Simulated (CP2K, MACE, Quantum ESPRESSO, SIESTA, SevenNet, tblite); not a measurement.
# Counterpoise by hand: twisted blue phosphorene bilayer, 87.80° (52 atoms), CP2K double zeta, PBE+D3(BJ)

The cell holds 52 atoms (52 P). Recipe: blue phosphorene (a = 3.28 Å) under blue phosphorene (a = 3.28 Å), bilayer, commensurate cell of 13 unit cells a layer, twist 87.80 deg; facing planes 3.48 Å apart; 12 Å of vacuum; layers as built, displaced by a Gaussian of 0.01 Å.

Calculated with CP2K 2026.2: PBE+D3(BJ); DZVP-MOLOPT-SR, GTH-PBE potentials, 350 Ry; k-points Γ. All runs use one cell and frozen positions; the face is 121.1 Å².

| run | free energy (eV) |
| --- | --- |
| whole cell | -9335.458 |
| lower part alone | -4666.676 |
| upper part alone | -4666.676 |
| lower part, with the upper part's basis functions | -4666.767 |
| upper part, with the lower part's basis functions | -4666.767 |

**Question.** Find the interaction energy per area with and without counterpoise, and the basis set superposition error of each part.

**Working.**

Uncorrected: -9335.458 − (-4666.676) − (-4666.676) = -2.106 eV, or -17.4 meV/Å².

The added functions change the lower part by -4666.767 − (-4666.676) = -0.091 eV and the upper part by -4666.767 − (-4666.676) = -0.091 eV, both downwards, as a larger basis should.

Counterpoise: -9335.458 − (-4666.767) − (-4666.767) = -1.924 eV, or -15.9 meV/Å².

A plane-wave run of the same three cells (Quantum ESPRESSO, PBE+D3(BJ); plane waves, SSSP efficiency, 45/360 Ry; k-points Γ), whose basis doesn't follow the atoms, gives -1.819 eV, or -15.0 meV/Å². The uncorrected value lies 2.4 meV/Å² from it and the corrected one 0.9, on the same side.

Limits: the two programs also differ in potentials, and the geometry isn't a DFT minimum.

Measured cost of this study's runs, whether or not they are used above (PBE+D3(BJ), P, k-mesh 1×1×1), on shared hosts:

| program | run | atoms | basis | hardware | runs | wall time |
| --- | --- | --- | --- | --- | --- | --- |
| Quantum ESPRESSO's pw.x | SCF | 52 | – | 2 MPI ranks of Arm Neoverse V1 | 1 | 3.9 min |
| Quantum ESPRESSO's pw.x | SCF | 26 | – | 2 MPI ranks of Arm Neoverse V1 | 2 | 2.3 min each |

[Hosts, paths, dates, database ids (printed as entryN), source tags and the programs' standing remarks are cut or masked in the printed files.]

[This study's Quantum ESPRESSO runs used version 7.5.]
